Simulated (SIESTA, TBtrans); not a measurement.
# Green-function transport: two Pd(100) faces with their outer planes 2.6 Å apart, first of a series, part 3 of 3

How does the conductance change along a series of junctions, the first being two Pd(100) faces with their outer planes 2.6 Å apart? The current runs along the third cell vector; the first and last atoms are layers of the leads.

SIESTA 5.4.2 and TBtrans 5.4.2; PBE, numerical atomic orbitals (DZP), PseudoDojo norm-conserving files converted to PSML; Green functions with half-infinite leads (the session's first sound run).

So far, conductance (G₀): step 4 (transmission at zero bias, case gap 2.6 Å) 0.950; step 6 (another cell, case gap 3.1 Å) 0.582; step 8 (another cell, case gap 3.6 Å) 0.384.

In doubt: a PseudoDojo file used here is known to give poor structures and forces (steps 4, 6, 8, 9, 10, 11, 12, 13), which bears on pressures, cells, forces and phonons.

**9. The junction at zero bias, case gap 4.1 Å**

This step: PBE, numerical atomic orbitals (DZP), PseudoDojo norm-conserving files converted to PSML; periodic run of the junction (SIESTA 5.4.2).

Changed here: gap 4.1 Å.

Input file DEV.fdf:

```
SystemLabel DEV
NumberOfAtoms 12
NumberOfSpecies 1
%block ChemicalSpeciesLabel
  1 46 Pd
%endblock ChemicalSpeciesLabel
LatticeConstant 1.0 Ang
%block LatticeVectors
  2.786001 0.000000 0.000000
  0.000000 2.786001 0.000000
  0.000000 0.000000 25.770000
%endblock LatticeVectors
AtomicCoordinatesFormat Ang
%block AtomicCoordinatesAndAtomicSpecies
  0.000000 0.000000 0.985000 1
  1.393000 1.393000 2.955000 1
  0.000000 0.000000 4.925000 1
  1.393000 1.393000 6.895000 1
  0.000000 0.000000 8.865000 1
  1.393000 1.393000 10.835000 1
  0.000000 0.000000 14.935000 1
  1.393000 1.393000 16.905000 1
  0.000000 0.000000 18.875000 1
  1.393000 1.393000 20.845000 1
  0.000000 0.000000 22.815000 1
  1.393000 1.393000 24.785000 1
%endblock AtomicCoordinatesAndAtomicSpecies
XC.Functional GGA
XC.Authors PBE
PAO.BasisSize DZP
PAO.EnergyShift 0.01 Ry
PAO.SplitNorm 0.15
Mesh.Cutoff 300 Ry
ElectronicTemperature 300 K
Spin non-polarized
MaxSCFIterations 200
SCF.MustConverge true
SCF.DM.Tolerance 0.0001
SCF.H.Tolerance 0.001 eV
SCF.Mixer.Method Pulay
SCF.Mixer.Weight 0.05
SCF.Mixer.History 10
WriteMullikenPop 1
%block kgrid.MonkhorstPack
  10 0 0 0.0
  0 10 0 0.0
  0 0 2 0.0
%endblock kgrid.MonkhorstPack
%block TS.Elecs
  Left
  Right
%endblock TS.Elecs
%block TS.Elec.Left
  HS ELEC.TSHS
  DM-init bulk
  chemical-potential Left
  semi-inf-direction -A3
  electrode-position 1
  bulk true
  Eta 0.0001 eV
  Out-of-core false
  tbt.Out-of-core false
%endblock TS.Elec.Left
%block TS.Elec.Right
  HS ELEC.TSHS
  DM-init bulk
  chemical-potential Right
  semi-inf-direction +A3
  electrode-position end -1
  bulk true
  Eta 0.0001 eV
  Out-of-core false
  tbt.Out-of-core false
%endblock TS.Elec.Right
%block TS.ChemPots
  Left
  Right
%endblock TS.ChemPots
%block TS.ChemPot.Left
  mu V/2
  contour.eq
    begin
      C-Left
      T-Left
    end
%endblock TS.ChemPot.Left
%block TS.Contour.C-Left
  part circle
  from -110.0 eV + V/2 to -10 kT + V/2
  points 40
  method g-legendre
%endblock TS.Contour.C-Left
%block TS.Contour.T-Left
  part tail
  from prev to inf
  points 10
  method g-fermi
%endblock TS.Contour.T-Left
%block TS.ChemPot.Right
  mu -V/2
  contour.eq
    begin
      C-Right
      T-Right
    end
%endblock TS.ChemPot.Right
%block TS.Contour.C-Right
  part circle
  from -110.0 eV - V/2 to -10 kT - V/2
  points 40
  method g-legendre
%endblock TS.Contour.C-Right
%block TS.Contour.T-Right
  part tail
  from prev to inf
  points 10
  method g-fermi
%endblock TS.Contour.T-Right
TS.Elecs.Neglect.Principal true
TS.Contours.Eq.Pole 2.5 eV
%block TS.Contours.nEq
  neq
%endblock TS.Contours.nEq
%block TS.Contour.nEq.neq
  part line
  from -|V|/2 - 5 kT to |V|/2 + 5 kT
  delta 0.02 eV
  method mid-rule
%endblock TS.Contour.nEq.neq
Diag.ParallelOverK true
SaveElectrostaticPotential true
DM.UseSaveDM true
SolutionMethod diagon
TS.HS.Save true
```

Started as:

```
> OMP_NUM_THREADS=1 mpirun -n 4 siesta DEV.fdf > s3.scf0.out
```

Output:

```text
[...]
initatomlists: Number of atoms, orbitals, and projectors:     12   228   216
siesta: k-grid: Number of k-points = 116
Attempting to read DM from file... Failed...
InitMesh: MESH = 30 x 30 x 270 = 243000
[...]
iscf     Eharris(eV)        E_KS(eV)     FreeEng(eV)     dDmax    Ef(eV) dHmax(eV)
[...]
scf:   27   -44228.746055   -44228.746059   -44228.807883  0.000050 -5.514771  0.002243
   scf:   28   -44228.746046   -44228.746053   -44228.807883  0.000081 -5.514915  0.001317
   scf:   29   -44228.746052   -44228.746052   -44228.807883  0.000030 -5.514956  0.001072
   scf:   30   -44228.746059   -44228.746056   -44228.807883  0.000022 -5.514973  0.000913
[...]
SCF Convergence by DM+H criterion
max |DM_out - DM_in|         :     0.0000218501
max |H_out - H_in|      (eV) :     0.0009129639
SCF cycle converged after 30 iterations
siesta:         Total =  -44228.746056
siesta:         Fermi =      -5.514973
Job completed
```

It took 58 s on 4 MPI ranks of Arm Neoverse V2, shared host; peak memory 0.86 GiB.

Counted from each run's Fermi level, the end layer's on-site energies lie 0.0044 eV from those of the bulk electrode, a small step on average.

**10. Transmission at zero bias, case gap 4.1 Å**

This step: PBE, numerical atomic orbitals (DZP), PseudoDojo norm-conserving files converted to PSML; Hamiltonian of the periodic cell between leads' self-energies (TBtrans 5.4.2).

Input file TBT.fdf:

```
TS.Voltage 0 eV
TBT.HS DEV.TSHS
%block TBT.k
  18 0 0 0.0
  0 18 0 0.0
  0 0 1 0.0
%endblock TBT.k
%block TBT.Contour.line
  from -1.02 eV to 1.02 eV
  delta 0.04 eV
  method mid-rule
%endblock TBT.Contour.line
TBT.T.Bulk true
TBT.DOS.Gf true
TBT.T.Eig 0
TBT.Elecs.Eta 0.0001 eV
%include DEV.fdf
```

Started as:

```
> OMP_NUM_THREADS=1 mpirun -n 4 tbtrans TBT.fdf > s3.tbt0.out
```

Output:

```text
[set-up: chosen lines alone; mixer, timer, moment and ruler lines and repeats of a warning are left out throughout]
                           *  WELCOME TO TBtrans  *
reinit: Reading from file TBT.fdf
reinit: System Label: DEV
tbt: Number of transport k-points = 164
tbt: Electronic temperature (reference)             =  300.0000 K
tbt: No applied bias
tbt:           >> Electrodes <<
tbt: >> Left
tbt:   Chemical shift                               =    0.000000 eV
tbt:   Electronic temperature                       =  300.000000 K
[...]
tbt:   Chemical shift                               =    0.000000 eV
tbt:   Electronic temperature                       =  300.000000 K
tbt:   Electrode self-energy imaginary Eta          =  0.1000E-03 eV
ts:              >> TBtrans contour <<
 Left principal cell is perfect!
 Right principal cell is perfect!
Region (4): [A]-device
  [ 5 -- 8 ]
  [ 1 -- 4 ]
  [ 5 -- 7 ]
  [ 9 -- 12 ]
  [ 6 -- 8 ]
Region (3): [TRI] device region
tbt: [memory] sum of electrode and sparse: 5.136 MB
tbt: Estimated file size of DEV.TBT.nc: 7.380 MB
[...]
Currents (ensure entire Fermi function window):
Left -> Right, V [V] / I [A]:  0.00000     V /  0.00000     A
Left -> Right, V [V] / P [W]:  0.00000     V /  0.00000     W
```

Run time: 83 s. Hardware: 4 MPI ranks; peak memory 0.21 GiB.

One spin. Transmission against energy, zero at the Fermi level:

| energy (eV) | transmission |
| --- | --- |
| -1.000 | 0.241 |
| -0.960 | 0.263 |
| -0.920 | 0.277 |
| -0.880 | 0.263 |
| -0.840 | 0.258 |
| -0.800 | 0.265 |
| -0.720 | 0.312 |
| -0.680 | 0.363 |
| -0.640 | 0.372 |
| -0.560 | 0.392 |
| -0.520 | 0.362 |
| -0.480 | 0.379 |
| -0.440 | 0.363 |
| -0.400 | 0.367 |
| -0.360 | 0.362 |
| -0.280 | 0.334 |
| -0.240 | 0.325 |
| -0.200 | 0.329 |
| -0.120 | 0.287 |
| -0.080 | 0.246 |
| -0.040 | 0.243 |
| 0.000 | 0.215 |
| 0.040 | 0.228 |
| 0.080 | 0.228 |
| 0.120 | 0.217 |
| 0.200 | 0.214 |
| 0.240 | 0.213 |
| 0.280 | 0.212 |
| 0.360 | 0.210 |
| 0.400 | 0.210 |
| 0.440 | 0.210 |
| 0.520 | 0.207 |
| 0.560 | 0.209 |
| 0.640 | 0.212 |
| 0.680 | 0.214 |
| 0.720 | 0.215 |
| 0.800 | 0.219 |
| 0.840 | 0.221 |
| 0.880 | 0.223 |
| 0.960 | 0.226 |
| 1.000 | 0.228 |

The conductance is 0.229 G0, 0.24 times that of the case gap 2.6 Å. Per area that is a resistance of 0.00437 Ω µm², or 3.76 fΩ m² once the contact resistance of the lead's 1.640 channels (thermal mean) is taken off.

**11. Self-consistent junction, 0 V, case gap 4.6 Å**

This step: PBE, numerical atomic orbitals (DZP), PseudoDojo norm-conserving files converted to PSML; periodic run of the junction (SIESTA 5.4.2).

Changed here: gap 4.6 Å.

Changes to DEV.fdf since step 9:

```diff
@@ -10,3 +10,3 @@
   0.000000 2.786001 0.000000
-  0.000000 0.000000 25.770000
+  0.000000 0.000000 26.270000
 %endblock LatticeVectors
@@ -20,8 +20,8 @@
   1.393000 1.393000 10.835000 1
-  0.000000 0.000000 14.935000 1
-  1.393000 1.393000 16.905000 1
-  0.000000 0.000000 18.875000 1
-  1.393000 1.393000 20.845000 1
-  0.000000 0.000000 22.815000 1
-  1.393000 1.393000 24.785000 1
+  0.000000 0.000000 15.435000 1
+  1.393000 1.393000 17.405000 1
+  0.000000 0.000000 19.375000 1
+  1.393000 1.393000 21.345000 1
+  0.000000 0.000000 23.315000 1
+  1.393000 1.393000 25.285000 1
 %endblock AtomicCoordinatesAndAtomicSpecies
```

Started as:

```
> OMP_NUM_THREADS=1 mpirun -n 4 siesta DEV.fdf > s4.scf0.out
```

Output:

```text
[...]
initatomlists: Number of atoms, orbitals, and projectors:     12   228   216
siesta: k-grid: Number of k-points = 116
Attempting to read DM from file... Failed...
InitMesh: MESH = 30 x 30 x 288 = 259200
[...]
iscf     Eharris(eV)        E_KS(eV)     FreeEng(eV)     dDmax    Ef(eV) dHmax(eV)
[...]
scf:   27   -44228.641414   -44228.641414   -44228.703617  0.000052 -5.492652  0.002805
   scf:   28   -44228.641430   -44228.641422   -44228.703617  0.000036 -5.492678  0.001725
   scf:   29   -44228.641428   -44228.641425   -44228.703617  0.000026 -5.492734  0.002000
   scf:   30   -44228.641439   -44228.641432   -44228.703617  0.000023 -5.492694  0.000814
[...]
SCF Convergence by DM+H criterion
max |DM_out - DM_in|         :     0.0000226880
max |H_out - H_in|      (eV) :     0.0008135318
SCF cycle converged after 30 iterations
siesta:         Total =  -44228.641432
siesta:         Fermi =      -5.492694
Job completed
```

Wall time 58 s (4 MPI ranks); peak memory 0.86 GiB.

Counted from each run's Fermi level, the end layer's on-site energies lie 0.0059 eV from those of the bulk electrode, a small step on average.

**12. T(E) at 0 V, case gap 4.6 Å**

This step: PBE, numerical atomic orbitals (DZP), PseudoDojo norm-conserving files converted to PSML; Hamiltonian of the periodic cell between leads' self-energies (TBtrans 5.4.2).

TBT.fdf is that of step 10.

Started as:

```
> OMP_NUM_THREADS=1 mpirun -n 4 tbtrans TBT.fdf > s4.tbt0.out
```

Output:

```text
[set-up: chosen lines alone; mixer, timer, moment and ruler lines and repeats of a warning are left out throughout]
                           *  WELCOME TO TBtrans  *
reinit: Reading from file TBT.fdf
reinit: System Label: DEV
tbt: Number of transport k-points = 164
tbt: Electronic temperature (reference)             =  300.0000 K
tbt: No applied bias
tbt:           >> Electrodes <<
tbt: >> Left
tbt:   Chemical shift                               =    0.000000 eV
tbt:   Electronic temperature                       =  300.000000 K
[...]
tbt:   Chemical shift                               =    0.000000 eV
tbt:   Electronic temperature                       =  300.000000 K
tbt:   Electrode self-energy imaginary Eta          =  0.1000E-03 eV
ts:              >> TBtrans contour <<
 Left principal cell is perfect!
 Right principal cell is perfect!
Region (4): [A]-device
  [ 5 -- 8 ]
  [ 1 -- 4 ]
  [ 5 -- 6 ]
  [ 9 -- 12 ]
  [ 7 -- 8 ]
Region (3): [TRI] device region
tbt: [memory] sum of electrode and sparse: 5.106 MB
tbt: Estimated file size of DEV.TBT.nc: 7.380 MB
[...]
Currents (ensure entire Fermi function window):
Left -> Right, V [V] / I [A]:  0.00000     V /  0.00000     A
Left -> Right, V [V] / P [W]:  0.00000     V /  0.00000     W
```

Run time: 83 s. Hardware: 4 MPI ranks; peak memory 0.22 GiB.

One spin. The transmission by energy, zero at the Fermi level:

| energy (eV) | transmission |
| --- | --- |
| -1.000 | 0.111 |
| -0.920 | 0.151 |
| -0.880 | 0.136 |
| -0.800 | 0.150 |
| -0.720 | 0.193 |
| -0.640 | 0.195 |
| -0.600 | 0.185 |
| -0.560 | 0.196 |
| -0.520 | 0.182 |
| -0.480 | 0.192 |
| -0.440 | 0.169 |
| -0.360 | 0.190 |
| -0.320 | 0.158 |
| -0.240 | 0.151 |
| -0.160 | 0.143 |
| -0.120 | 0.135 |
| -0.040 | 0.119 |
| 0.000 | 0.107 |
| 0.040 | 0.116 |
| 0.120 | 0.107 |
| 0.160 | 0.105 |
| 0.240 | 0.104 |
| 0.320 | 0.103 |
| 0.360 | 0.103 |
| 0.440 | 0.103 |
| 0.520 | 0.103 |
| 0.600 | 0.105 |
| 0.640 | 0.106 |
| 0.720 | 0.109 |
| 0.800 | 0.111 |
| 0.880 | 0.114 |
| 0.920 | 0.116 |
| 1.000 | 0.119 |

The conductance is 0.113 G0, 0.12 times that of the case gap 2.6 Å. Per area that is a resistance of 0.00883 Ω µm², or 8.22 fΩ m² once the contact resistance of the lead's 1.640 channels (thermal mean) is taken off.

**13. The junction at zero bias, case gap 5.2 Å**

This step: PBE, numerical atomic orbitals (DZP), PseudoDojo norm-conserving files converted to PSML; periodic run of the junction (SIESTA 5.4.2).

Changed here: gap 5.2 Å.

Changes to DEV.fdf since step 11:

```diff
@@ -10,3 +10,3 @@
   0.000000 2.786001 0.000000
-  0.000000 0.000000 26.270000
+  0.000000 0.000000 26.870000
 %endblock LatticeVectors
@@ -20,8 +20,8 @@
   1.393000 1.393000 10.835000 1
-  0.000000 0.000000 15.435000 1
-  1.393000 1.393000 17.405000 1
-  0.000000 0.000000 19.375000 1
-  1.393000 1.393000 21.345000 1
-  0.000000 0.000000 23.315000 1
-  1.393000 1.393000 25.285000 1
+  0.000000 0.000000 16.035000 1
+  1.393000 1.393000 18.005000 1
+  0.000000 0.000000 19.975000 1
+  1.393000 1.393000 21.945000 1
+  0.000000 0.000000 23.915000 1
+  1.393000 1.393000 25.885000 1
 %endblock AtomicCoordinatesAndAtomicSpecies
```

Started as:

```
> OMP_NUM_THREADS=1 mpirun -n 4 siesta DEV.fdf > s5.scf0.out
```

Output:

```text
[...]
initatomlists: Number of atoms, orbitals, and projectors:     12   228   216
siesta: k-grid: Number of k-points = 116
Attempting to read DM from file... Failed...
InitMesh: MESH = 30 x 30 x 288 = 259200
[...]
iscf     Eharris(eV)        E_KS(eV)     FreeEng(eV)     dDmax    Ef(eV) dHmax(eV)
[...]
scf:   29   -44228.580037   -44228.580025   -44228.642017  0.000071 -5.468459  0.001874
   scf:   30   -44228.580028   -44228.580026   -44228.642017  0.000011 -5.468490  0.001247
   scf:   31   -44228.580028   -44228.580027   -44228.642017  0.000004 -5.468489  0.001044
   scf:   32   -44228.580022   -44228.580024   -44228.642017  0.000023 -5.468556  0.000732
[...]
SCF Convergence by DM+H criterion
max |DM_out - DM_in|         :     0.0000230583
max |H_out - H_in|      (eV) :     0.0007322738
SCF cycle converged after 32 iterations
siesta:         Total =  -44228.580024
siesta:         Fermi =      -5.468556
Job completed
```

Wall time 61 s (4 MPI ranks); peak memory 0.86 GiB.

Counted from each run's Fermi level, the end layer's on-site energies lie 0.0072 eV from those of the bulk electrode, a small step on average.

**14. T(E) at 0 V, case gap 5.2 Å**

This step: PBE, numerical atomic orbitals (DZP), PseudoDojo norm-conserving files converted to PSML; Hamiltonian of the periodic cell between leads' self-energies (TBtrans 5.4.2).

TBT.fdf is that of step 12.

Started as:

```
> OMP_NUM_THREADS=1 mpirun -n 4 tbtrans TBT.fdf > s5.tbt0.out
```

Output:

```text
[set-up: chosen lines alone; mixer, timer, moment and ruler lines and repeats of a warning are left out throughout]
                           *  WELCOME TO TBtrans  *
reinit: Reading from file TBT.fdf
reinit: System Label: DEV
tbt: Number of transport k-points = 164
tbt: Electronic temperature (reference)             =  300.0000 K
tbt: No applied bias
tbt:           >> Electrodes <<
tbt: >> Left
tbt:   Chemical shift                               =    0.000000 eV
tbt:   Electronic temperature                       =  300.000000 K
[...]
tbt:   Chemical shift                               =    0.000000 eV
tbt:   Electronic temperature                       =  300.000000 K
tbt:   Electrode self-energy imaginary Eta          =  0.1000E-03 eV
ts:              >> TBtrans contour <<
 Left principal cell is perfect!
 Right principal cell is perfect!
Region (4): [A]-device
  [ 5 -- 8 ]
  [ 1 -- 4 ]
  [ 5 -- 6 ]
  [ 9 -- 12 ]
  [ 7 -- 8 ]
Region (3): [TRI] device region
tbt: [memory] sum of electrode and sparse: 5.075 MB
tbt: Estimated file size of DEV.TBT.nc: 7.380 MB
[...]
Currents (ensure entire Fermi function window):
Left -> Right, V [V] / I [A]:  0.00000     V /  0.00000     A
Left -> Right, V [V] / P [W]:  0.00000     V /  0.00000     W
```

Wall time 83 s (4 MPI ranks); peak memory 0.23 GiB.

One spin. Transmission against energy, zero at the Fermi level:

energy (eV), transmission and a bar from the least value:
```
   -1.000     0.0362 
   -0.960     0.0401 ##
   -0.880     0.0527 ########
   -0.840     0.0600 ############
   -0.800     0.0584 ###########
   -0.760     0.0718 ##################
   -0.720     0.0619 #############
   -0.680     0.0956 ##############################
   -0.640     0.0686 ################
   -0.560     0.0742 ###################
   -0.520     0.0687 ################
   -0.480     0.0806 ######################
   -0.440     0.0586 ###########
   -0.400     0.0618 #############
   -0.360     0.0806 ######################
   -0.280     0.0569 ##########
   -0.240     0.0547 #########
   -0.200     0.0542 #########
   -0.120     0.0483 ######
   -0.080     0.0517 ########
   -0.040     0.0437 ####
    0.000     0.0404 ##
    0.040     0.0441 ####
    0.080     0.0404 ##
    0.120     0.0398 ##
    0.200     0.0389 #
    0.240     0.0387 #
    0.280     0.0387 #
    0.360     0.0388 #
    0.400     0.0390 #
    0.440     0.0393 ##
    0.520     0.0399 ##
    0.560     0.0406 ##
    0.640     0.0419 ###
    0.680     0.0427 ###
    0.720     0.0435 ####
    0.800     0.0452 #####
    0.840     0.0461 #####
    0.880     0.0471 ######
    0.960     0.0492 #######
    1.000     0.0503 #######
```

The conductance is 0.0430 G0, 0.045 times that of the case gap 2.6 Å. Per area that is a resistance of 0.0233 Ω µm².

**15. Side by side**

Results by setting:

| case | conductance (G₀) |
| --- | --- |
| gap 2.6 Å | 0.9498 |
| gap 3.1 Å | 0.5821 |
| gap 3.6 Å | 0.3837 |
| gap 4.1 Å | 0.2293 |
| gap 4.6 Å | 0.1135 |
| gap 5.2 Å | 0.04297 |

The runs together. The transmission by energy, zero at the Fermi level:

| energy (eV) | gap 2.6 Å | gap 3.1 Å | gap 3.6 Å | gap 4.1 Å | gap 4.6 Å | gap 5.2 Å |
| --- | --- | --- | --- | --- | --- | --- |
| -1.000 | 1.26 | 0.721 | 0.436 | 0.241 | 0.111 | 0.0362 |
| -0.920 | 1.17 | 0.688 | 0.427 | 0.277 | 0.151 | 0.0595 |
| -0.800 | 1.17 | 0.690 | 0.424 | 0.265 | 0.150 | 0.0584 |
| -0.680 | 1.33 | 0.801 | 0.544 | 0.363 | 0.192 | 0.0956 |
| -0.600 | 1.41 | 0.844 | 0.579 | 0.359 | 0.185 | 0.0709 |
| -0.520 | 1.46 | 0.918 | 0.619 | 0.362 | 0.182 | 0.0687 |
| -0.400 | 1.52 | 0.955 | 0.637 | 0.367 | 0.172 | 0.0618 |
| -0.280 | 1.57 | 0.952 | 0.597 | 0.334 | 0.157 | 0.0569 |
| -0.200 | 1.49 | 0.918 | 0.583 | 0.329 | 0.153 | 0.0542 |
| -0.120 | 1.39 | 0.802 | 0.503 | 0.287 | 0.135 | 0.0483 |
| 0.000 | 0.920 | 0.552 | 0.359 | 0.215 | 0.107 | 0.0404 |
| 0.120 | 0.716 | 0.516 | 0.363 | 0.217 | 0.107 | 0.0398 |
| 0.200 | 0.649 | 0.502 | 0.362 | 0.214 | 0.105 | 0.0389 |
| 0.280 | 0.566 | 0.487 | 0.358 | 0.212 | 0.104 | 0.0387 |
| 0.400 | 0.585 | 0.496 | 0.358 | 0.210 | 0.103 | 0.0390 |
| 0.520 | 0.557 | 0.482 | 0.351 | 0.207 | 0.103 | 0.0399 |
| 0.600 | 0.570 | 0.491 | 0.358 | 0.211 | 0.105 | 0.0412 |
| 0.680 | 0.597 | 0.505 | 0.364 | 0.214 | 0.107 | 0.0427 |
| 0.800 | 0.629 | 0.524 | 0.373 | 0.219 | 0.111 | 0.0452 |
| 0.920 | 0.645 | 0.537 | 0.381 | 0.224 | 0.116 | 0.0481 |
| 1.000 | 0.657 | 0.544 | 0.386 | 0.228 | 0.119 | 0.0503 |

**16. Trend over the series**

This step: conductance over a series of junctions (SIESTA post-processed).

The members are gathered to read the trend.

Conductance against gap:

| gap (Å) | conductance (G0 = 2e²/h, a cell) |
| --- | --- |
| 2.60 | 0.950 |
| 3.10 | 0.582 |
| 3.60 | 0.384 |
| 4.10 | 0.229 |
| 4.60 | 0.113 |
| 5.20 | 0.0430 |

**17. Outcome**

```json
{
  "conductance, gap 2.6 Å": "0.950 G₀",
  "conductance, gap 5.2 Å": "0.0430 G₀"
}
```

The conductance goes from 0.950 to 0.0430 G0 as the gap goes from 2.6 to 5.2 Å, falling at every step. The slope over the last step, 1.62 per Å, answers to an apparent barrier (β/1.025)² of 2.5 eV; the slopes between members are 0.98, 0.83, 1.0, 1.4, 1.6 per Å, so the figure is rough. In the case gap 2.6 Å the junction passes 58 % of what the lead's channels allow. The geometry stands as built, unrelaxed; at zero bias the first case bears forces up to 1.1 eV/Å on atoms away from the electrode layers. In the case gap 5.2 Å T(E) doesn't run one way near the Fermi level; it lies from 0.040 to 0.052 within 0.08 eV. The transverse mesh and the energy step were not refined, so the conductance is not shown to be converged. Of the session's 20 records, 6 are not shown: repeated electrode runs and relaxations, cycles of the same form as earlier ones, some side tests of settings, or summaries that rest on unsound runs.

[Logs are printed without paths, hosts, clocks, repeated set-up lines and the standing remarks that a program may print on its own settings, such as how far it seeks lower states.]

[Hosts, paths, dates, database ids (printed as entryN), source tags and the programs' standing remarks are cut or masked in the printed files.]

[The hand estimate by Mott's formula is printed only where it lies within 25 % of the full integral.]
